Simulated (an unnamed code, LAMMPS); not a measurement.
# 69In2O3-31Ga2O3 (mol %) with crystalline order left by the classical run (80 atoms): a short ab initio trajectory, part 3 of 3

Wanted: a short trajectory of 69In2O3-31Ga2O3 (mol %) with crystalline order left by the classical run (80 atoms) with its pair distributions.

unnamed code; Kohn-Sham DFT, r2SCAN, PAW (set soft_2), plane waves.

The cell: 22 In, 10 Ga and 48 O. The quench rate of 20 K/ps far exceeds what a furnace or splat quench reaches. The starting topology of bonds comes from the classical model. The Brillouin zone is sampled at Γ only, in a cell whose shortest periodic width is 10 Å.

So far. Step 4 (Dynamics started at 300 K): Over the second half of 84 fs the temperature averages 346 K with swings of 11 K r.m.s. The conserved energy stays within 0.019 meV/atom, peak to peak. From first frame to last O has the largest mean square displacement, 0.073 Å² at the end; the farthest move is 0.58 Å. The mean temperature of 346 K lies well off the 300 K of the input, so the thermostat hasn't yet brought the run to equilibrium.

## (6) Single point at the last frame

The last frame is solved again with fuller output, to read the electronic structure of a thermally displaced geometry.

input.yaml

```yaml
crystal:
  lattice:
    - [10.11761, 0.0, 0.0]
    - [0.0, 10.11761, 0.0]
    - [0.0, 0.0, 10.11761]
  atoms:
    - { symbol: In, position: [0.76674, 0.66647, 0.02898] }
    - { symbol: In, position: [0.4953, 0.94553, 0.71076] }
    - { symbol: In, position: [0.78506, 0.46385, 0.26253] }
    - { symbol: In, position: [0.12591, 0.6244, 0.16209] }
    - { symbol: In, position: [0.77753, 0.13467, 0.22263] }
    - { symbol: In, position: [0.29601, 0.12936, 0.94151] }
    - { symbol: In, position: [0.77351, 0.45516, 0.75809] }
    - { symbol: In, position: [0.78309, 0.11755, 0.77278] }
    - { symbol: In, position: [0.65052, 0.80889, 0.40588] }
    - { symbol: In, position: [0.28905, 0.78833, 0.49221] }
    - { symbol: In, position: [0.03558, 0.29444, 0.04915] }
    - { symbol: In, position: [0.48259, 0.63698, 0.20466] }
    - { symbol: In, position: [0.30073, 0.95785, 0.20536] }
    - { symbol: In, position: [0.78579, 0.79196, 0.7438] }
    - { symbol: In, position: [0.49, 0.29539, 0.71991] }
    - { symbol: In, position: [0.06417, 0.29037, 0.7432] }
    - { symbol: In, position: [0.24334, 0.129, 0.48319] }
    - { symbol: In, position: [0.2515, 0.46503, 0.486] }
    - { symbol: In, position: [0.97822, 0.94459, 0.3495] }
    - { symbol: In, position: [0.55101, 0.14019, 0.4361] }
    - { symbol: In, position: [0.9965, 0.94032, 0.98664] }
    - { symbol: In, position: [0.97514, 0.63743, 0.49108] }
    - { symbol: Ga, position: [0.95171, 0.28812, 0.46749] }
    - { symbol: Ga, position: [0.0716, 0.59193, 0.76268] }
    - { symbol: Ga, position: [0.2928, 0.47029, 0.94577] }
    - { symbol: Ga, position: [0.59839, 0.31364, 0.03314] }
    - { symbol: Ga, position: [0.28952, 0.77375, 0.94008] }
    - { symbol: Ga, position: [0.54823, 0.44755, 0.44143] }
    - { symbol: Ga, position: [0.59199, 0.95199, 0.0323] }
    - { symbol: Ga, position: [0.09129, 0.94336, 0.7119] }
    - { symbol: Ga, position: [0.49065, 0.61148, 0.7215] }
    - { symbol: Ga, position: [0.32659, 0.30823, 0.19724] }
    - { symbol: O, position: [0.40249, 0.76639, 0.79088] }
    - { symbol: O, position: [0.12491, 0.77661, 0.6383] }
    - { symbol: O, position: [0.38892, 0.3045, 0.54006] }
    - { symbol: O, position: [0.16843, 0.81262, 0.09946] }
    - { symbol: O, position: [0.65542, 0.95428, 0.86039] }
    - { symbol: O, position: [0.61034, 0.47002, 0.61717] }
    - { symbol: O, position: [0.40972, 0.96285, 0.02987] }
    - { symbol: O, position: [0.62527, 0.59528, 0.35008] }
    - { symbol: O, position: [0.15697, 0.63354, 0.37944] }
    - { symbol: O, position: [0.13454, 0.29603, 0.44398] }
    - { symbol: O, position: [0.60828, 0.13375, 0.09064] }
    - { symbol: O, position: [0.40699, 0.47458, 0.80446] }
    - { symbol: O, position: [0.36571, 0.6193, 0.04312] }
    - { symbol: O, position: [0.12421, 0.46895, 0.64433] }
    - { symbol: O, position: [0.20248, 0.31201, 0.89239] }
    - { symbol: O, position: [0.13383, 0.10322, 0.65696] }
    - { symbol: O, position: [0.38259, 0.96913, 0.53737] }
    - { symbol: O, position: [0.89493, 0.45391, 0.43483] }
    - { symbol: O, position: [0.41839, 0.11682, 0.7903] }
    - { symbol: O, position: [0.66426, 0.29115, 0.86583] }
    - { symbol: O, position: [0.65552, 0.31429, 0.36801] }
    - { symbol: O, position: [0.87914, 0.27498, 0.6419] }
    - { symbol: O, position: [0.66931, 0.99873, 0.3421] }
    - { symbol: O, position: [0.37106, 0.15429, 0.30649] }
    - { symbol: O, position: [0.89579, 0.77319, 0.92441] }
    - { symbol: O, position: [0.17808, 0.42148, 0.14299] }
    - { symbol: O, position: [0.90853, 0.9558, 0.72088] }
    - { symbol: O, position: [0.91332, 0.61356, 0.16135] }
    - { symbol: O, position: [0.62716, 0.8091, 0.6093] }
    - { symbol: O, position: [0.96634, 0.1412, 0.91675] }
    - { symbol: O, position: [0.39994, 0.44612, 0.30883] }
    - { symbol: O, position: [0.61535, 0.12646, 0.63445] }
    - { symbol: O, position: [0.66983, 0.62801, 0.83643] }
    - { symbol: O, position: [0.86284, 0.79912, 0.43485] }
    - { symbol: O, position: [0.90815, 0.12872, 0.3848] }
    - { symbol: O, position: [0.18883, 0.15664, 0.12654] }
    - { symbol: O, position: [0.17226, 0.95144, 0.37831] }
    - { symbol: O, position: [0.64272, 0.47839, 0.09841] }
    - { symbol: O, position: [0.39921, 0.60956, 0.55904] }
    - { symbol: O, position: [0.91361, 0.98707, 0.16673] }
    - { symbol: O, position: [0.41464, 0.32879, 0.03754] }
    - { symbol: O, position: [0.41374, 0.79885, 0.31031] }
    - { symbol: O, position: [0.6261, 0.79923, 0.11484] }
    - { symbol: O, position: [0.18063, 0.94394, 0.87809] }
    - { symbol: O, position: [0.17612, 0.62727, 0.8894] }
    - { symbol: O, position: [0.96294, 0.45034, 0.86512] }
    - { symbol: O, position: [0.90313, 0.62021, 0.68211] }
    - { symbol: O, position: [0.863, 0.30674, 0.16005] }
kpoints:
  mp_grid: { grid: [1, 1, 1] }
hamiltonian:
  xc: r2scan
scf:
  occupations: { method: fermi_dirac, width: 0.025 }
output:
  forces: true
  stress: true
  populations: true
  dos:
    method: { smearing: { sigma: 0.15 } }
    de: 0.1
    projected: { site_lists: { Ga: [Ga], In: [In], O: [O] } }
  eigenvalues: true
  write_density: true
  write_potential: true
  volumetric_format: npy
  elf: true
```

Run with:

```console
dft run input.yaml --threads 4 --pin off --max-ram 8192MiB --backend cpu --events-out ev --progress --plain --runs-dir out
```

The program printed:

```text
[...]
Crystal: 80 atoms, lattice volume = 1035.700 Å³
Basis set: ecut = 500 eV, 26193 PW (Γ), exchange–correlation on 300×300×300 points (64 copies of the dense FFT grid, shifted against one another)
Bands: 432, of which v1, the nominal top of the filled ones, is band 352 counted from 1 (351 counted from 0)
Symmetry: 1 space group operations
[...]
k-points: 1
[...]
SCF iter   1: F=—  HF=-188668.630142 eV  |F-HF|=—  |Δ(HF+E_count)|=         —  Δρ=1.29e-2  dr2=1.26e0  dr2_τ=2.80e0  ethr=1.77e-3  ⟨swp⟩=6.0  Hψ=1611  notcnv=0  defer=1
[...]
SCF iter  10: F=-188669.669564 eV  HF=-188669.669564 eV  |F-HF|=4.09e-8  |Δ(HF+E_count)|=   1.66e-8  Δρ=3.25e-6  dr2=9.03e-8  dr2_τ=1.48e-8  ethr=1.42e-11  ⟨swp⟩=15.0  Hψ=3587  notcnv=0
SCF 1 converged in 10 iterations: F = -188669.669564 eV  dr2 = 9.03e-8
[...]
SCF converged after 10 iterations
Free energy (F): -188669.669564 eV
[...]
Internal energy: -188669.669564 eV  (E = F + TS)
E sigma→0 (E₀):  -188669.669564 eV
Fermi energy:    8.198425 eV
[...]
--- Forces (eV/Å), atoms counted from 1 ---
  atom   1  In    -1.15860474    -0.69615176     0.07542890
  atom   2  In     0.42706220    -0.02433223     0.09852293
  atom   3  In    -0.15889044     0.59239177    -0.48567332
  atom   4  In    -0.73994674    -0.65007354     0.43339506
  atom   5  In    -0.35677885    -0.46096746    -0.01550155
  atom   6  In    -0.48080784    -0.44703173     0.76713231
  atom   7  In     0.66493510     0.02614380    -0.20075889
  atom   8  In    -0.22413010     0.48083204    -0.17401794
  atom   9  In    -0.00619670    -0.39059817    -0.05387662
  atom  10  In     0.24217052    -0.72086273    -0.16045079
  atom  11  In    -0.34114277    -0.08252756    -0.14117640
  atom  12  In     0.26705500    -0.87632139    -0.79864378
  atom  13  In    -0.07721419     0.39604183     0.88703097
  atom  14  In    -0.36744025    -0.42709411     0.09559242
[...]
atom  79  O     -0.27491034     0.58425478    -0.29542549
  atom  80  O      0.51227763    -0.10387600    -0.62644186
  max |Σ_I F_I| component: 5.95e-5 eV/Å
--- Stress (GPa, compression-positive) ---
       -3.244208      -0.033277       0.036930
       -0.033279      -7.004575      -0.246122
        0.036930      -0.246122       0.420559
  P = ⅓ Tr σ = -3.2761 GPa (-32.761 kbar)
--- Band table (eV) ---
[...]
--- Löwdin populations: 80 sites ---
  site symbol       q [e]
     0     In     11.7238
     1     In     11.7194
     2     In     11.7296
[...]
79      O      6.8027
  spilling = 0.003433 (of n_electrons = 704.000000)
```

The job ended after 42 s (4 threads of Arm Neoverse V2, shared host; peak memory 3 GiB).

The run gave:

| Item | Value |
| --- | --- |
| free energy | -188669.6696 eV |
| free energy per atom | -2358.3709 eV/atom |
| SCF cycles | 10 |
| pressure | -3.276 GPa |
| r.m.s. force component | 0.6211 eV/Å |
| longest force | 3.041 eV/Å |
| Fermi energy | 8.198 eV |
| gap (highest filled to lowest empty level) | 1.381 eV |
| spilling of the projection | 0.003433 |

Neighbours are counted within 2.77 Å (O-In), 2.48 Å (O-Ga), the cutoffs taken from the dynamics.

Length of the force by element and coordination:

| element | coordination | atoms | mean length of the force (eV/Å) | spread | least | most |
| --- | --- | --- | --- | --- | --- | --- |
| Ga | all | 10 | 1.13 | 0.698 | 0.218 | 2.86 |
| Ga | 4 | 4 | 1.07 | 0.497 | 0.218 | 1.44 |
| Ga | 5 | 4 | 1.43 | 0.858 | 0.733 | 2.86 |
| Ga | 6 | 2 | 0.650 | 0.214 | 0.437 | 0.864 |
| In | all | 22 | 0.767 | 0.329 | 0.253 | 1.35 |
| In | 4 | 1 | 1.28 | 0 | 1.28 | 1.28 |
| In | 5 | 4 | 0.870 | 0.370 | 0.394 | 1.35 |
| In | 6 | 17 | 0.713 | 0.295 | 0.253 | 1.32 |
| O | all | 48 | 0.987 | 0.517 | 0.248 | 3.04 |
| O | 3 | 19 | 1.23 | 0.650 | 0.248 | 3.04 |
| O | 4 | 28 | 0.824 | 0.319 | 0.359 | 1.70 |
| O | 5 | 1 | 0.860 | 0 | 0.860 | 0.860 |

Löwdin charges by element and coordination (they lack the spilled electrons, 0.030 e an atom on average):

| element | coordination | atoms | mean charge (e) | spread | least | most |
| --- | --- | --- | --- | --- | --- | --- |
| Ga | all | 10 | 1.08 | 0.0168 | 1.05 | 1.10 |
| Ga | 4 | 4 | 1.08 | 0.0186 | 1.05 | 1.10 |
| Ga | 5 | 4 | 1.07 | 0.0165 | 1.05 | 1.09 |
| Ga | 6 | 2 | 1.08 | 0.0071 | 1.07 | 1.09 |
| In | all | 22 | 1.27 | 0.014 | 1.24 | 1.31 |
| In | 4 | 1 | 1.31 | 0 | 1.31 | 1.31 |
| In | 5 | 4 | 1.28 | 0.0141 | 1.27 | 1.31 |
| In | 6 | 17 | 1.27 | 0.0106 | 1.24 | 1.28 |
| O | all | 48 | -0.758 | 0.0292 | -0.811 | -0.692 |
| O | 3 | 19 | -0.767 | 0.0325 | -0.811 | -0.692 |
| O | 4 | 28 | -0.751 | 0.0249 | -0.797 | -0.701 |
| O | 5 | 1 | -0.783 | 0 | -0.783 | -0.783 |

Density of states as counts of states in windows of 1 eV (from the Fermi level), total and the larger projections:

```csv
from (eV),to (eV),total,O p,In d,Ga d
-18,-17,4.9,0.0,0.3,0.1
-17,-15,0.0,0.0,0.0,0.0
-15,-14,44.3,1.1,17.9,25.1
-14,-13,238.8,3.7,164.7,66.3
-13,-12,36.8,0.5,27.8,4.4
-12,-11,0.1,0.0,0.1,0.0
-11,-8,0.0,0.0,0.0,0.0
-8,-7,2.3,1.4,0.0,0.0
-7,-6,19.7,12.3,0.3,0.1
-6,-5,28.3,18.5,0.4,0.2
-5,-4,39.8,28.7,0.5,0.2
-4,-3,46.4,37.0,0.6,0.3
-3,-2,56.4,49.3,0.7,0.3
-2,-1,81.0,76.1,1.2,0.4
-1,0,14.2,13.5,0.2,0.0
0,1,2.0,0.1,0.0,0.0
1,3,0.0,0.0,0.0,0.0
3,4,10.8,3.1,0.0,0.0
4,5,18.2,4.8,0.0,0.0
```

Between -21 and -18 eV lie 91 more states.

The levels nearest the highest filled one (over half full), pooled over k-points and spins:

| level less the highest filled one (eV) | occupation |
| --- | --- |
| -0.246 | 2 |
| -0.207 | 2 |
| -0.174 | 2 |
| -0.138 | 2 |
| -0.109 | 2 |
| 0 | 2 |
| 1.38 | 0 |
| 3.93 | 0 |
| 4.01 | 0 |
| 4.13 | 0 |
| 4.29 | 0 |
| 4.47 | 0 |

Electrostatic potential energy in the ac plane at fractional y = 0.294, with atoms of In and Ga and O within 0.2 Å of it. With pseudopotentials it is smooth inside the atoms' cores, unlike the true potential.

Ten even steps from '0' (-32 eV) to '9' (14 eV), each cell a mean:
```
3357888999988985445899999986
8788511699999998764589999998
8888300499999999820059999999
7667633799998888830059999998
3113689999975446875689999987
0000489999851001689999999985
1000489999840000489999998885
4113689999861001689999951267
8777899999986446899999930048
8889999998436888999999973378
7899999995003899999999998766
4786689996104999999999997444
4640049999778999999999986444
4730039999999999975799986444
7885589999999999820179998655
9999999999999999820179999888
9999999877889999986799999999
9999998644578999999999999999
9999997444458999999999865799
8889997444458999999999710279
4457998644478998778899710277
0015899877756885445799976773
0003799998501664444689999861
0004899999612664444689999962
```
Columns run along a (10.1 Å; values clipped at the 3rd and 97th percentile), rows up along c (10.1 Å). Atoms in or near the plane, at fractional coordinates: In at (0.04, 0.05), In at (0.49, 0.72), In at (0.06, 0.74), Ga at (0.95, 0.47), Ga at (0.60, 0.03), Ga at (0.33, 0.20), O at (0.39, 0.54), O at (0.13, 0.44), O at (0.20, 0.89), O at (0.66, 0.87), O at (0.88, 0.64), O at (0.86, 0.16).

ELF in the ac plane at fractional y = 0.294, with atoms of In and Ga and O within 0.2 Å of it. It is the smooth field of the valence electrons, not physical close to the nuclei.

Ten even steps from '0' (0.00) to '9' (0.83), each cell a mean:
```
2222588512798621123431000011
1115999940133201479985100000
0026967961000003796797200000
1113799951000112796797200000
2111267620012222389974100001
1001212100122001124421012212
1001210000121001210000368742
2222100001121002200002799983
1111000025642222100003897796
1000000158998410000002799984
1135531169769730000000356532
1379983159879730001100011100
1497795126898511246641001100
1597696101332102589984001100
1499995100000013887996001112
1267751000000004898995000011
0011100011100002799962001000
0000000111111000356410246531
0000001100021000001002699984
1100001100021100000014886994
2221001111245311111015997872
1012000013798731111102899831
0002100016999841001100355311
0012111015999831001110001112
```
Columns run along a (10.1 Å), rows up along c (10.1 Å). Atoms in or near the plane, at fractional coordinates: In at (0.04, 0.05), In at (0.49, 0.72), In at (0.06, 0.74), Ga at (0.95, 0.47), Ga at (0.60, 0.03), Ga at (0.33, 0.20), O at (0.39, 0.54), O at (0.13, 0.44), O at (0.20, 0.89), O at (0.66, 0.87), O at (0.88, 0.64), O at (0.86, 0.16).

Mean Löwdin charges: Ga +1.08, In +1.27, O -0.76 e (they miss 0.34 % of the electrons, so they add up to more than the cell's charge).

A closer look about In1, which has 5 bonded neighbours where the commonest count for In is 6: 8 atoms, nearest first, numbered in the order of the input, with positions taken from that point.

| atom | x | y | z | distance (Å) | bonds | Löwdin charge (e) | Fx | Fy | Fz (eV/Å) |
| --- | --- | --- | --- | --- | --- | --- | --- | --- | --- |
| In1 | 0.00 | 0.00 | 0.00 | 0.00 | 5 | 1.28 | -1.16 | -0.70 | 0.08 |
| O57 | 1.31 | 1.08 | -1.06 | 2.00 | 3 | -0.80 | 0.76 | 0.90 | -0.53 |
| O60 | 1.48 | -0.54 | 1.34 | 2.07 | 3 | -0.80 | 0.19 | -0.68 | 0.91 |
| O75 | -1.42 | 1.34 | 0.87 | 2.14 | 3 | -0.76 | 0.53 | -1.49 | 0.70 |
| O65 | -0.98 | -0.39 | -1.95 | 2.22 | 4 | -0.76 | -0.05 | -0.19 | -0.38 |
| O70 | -1.25 | -1.90 | 0.70 | 2.39 | 4 | -0.74 | 0.59 | 0.87 | 0.51 |
| In3 | 0.19 | -2.05 | 2.36 | 3.13 | 6 | 1.27 | -0.16 | 0.59 | -0.49 |
| In14 | 0.19 | 1.27 | -2.89 | 3.16 | 6 | 1.28 | -0.37 | -0.43 | 0.10 |

The column of bonds counts only the pairs O-In within 2.77 Å, O-Ga within 2.48 Å; other neighbours, such as metal atoms beside each other in a compound, aren't counted, and periodic images can show an atom twice.

## (7) Outcome

| Property | Result |
| --- | --- |
| mean temperature, second half | 345.6 K |
| temperature swing, second half | 10.75 K |
| slope of the conserved energy against time, by least squares | -0.0472 meV/atom/ps |
| free energy per atom | -2358.3709 eV/atom |
| pressure | -3.276 GPa |
| r.m.s. force component | 0.6211 eV/Å |
| gap (highest filled to lowest empty level) | 1.381 eV |
| wall time of the 3 DFT runs | 23 min |

What this shows: Over the second half of 84 fs the temperature averages 346 K with swings of 11 K r.m.s. The conserved energy stays within 0.019 meV/atom, peak to peak. The mean temperature of 346 K lies well off the 300 K of the input, so the thermostat hasn't yet brought the run to equilibrium. The count of bonds goes from 177 in the first frame to 174 in the last, by one set of cutoffs: 4 pairs passed out of them and 1 came within. The run spans 0.08 ps, too short for its means to be equilibrium values. Counting bonds as in the table, 40 % of Ga atoms have 4 and as many 5, 77 % of In atoms have 6 and 58 % of O atoms have 4 bonded neighbours. Counting bonds to Ga alone, not to In, 21 % of the oxygens join two of these atoms and 46 % one; 4 % join three; 29 % join none.

Between filled and empty levels lie 1.38 eV (at Γ alone); a semilocal functional tends to put such gaps too low. In a disordered cell it changes from sample to sample, and tail or defect levels can set it.

**Limits.** The starting topology of bonds comes from the classical model; in DFT 4 of its 177 bonded pairs passed out of the cutoffs and 1 came within them. The stress is far from hydrostatic: its diagonal is -3.2, -7.0, 0.4 GPa, compression counted positive. The pressure of -3.3 GPa is that of one thermal frame at a volume set beforehand, without the kinetic term.

[Logs are printed without paths, hosts, clocks, repeated set-up lines and the standing remarks that a program may print on its own settings, such as how far it seeks lower states.]

[Hosts, paths, dates, database ids (printed as entryN), source tags and the programs' standing remarks are cut or masked in the printed files.]
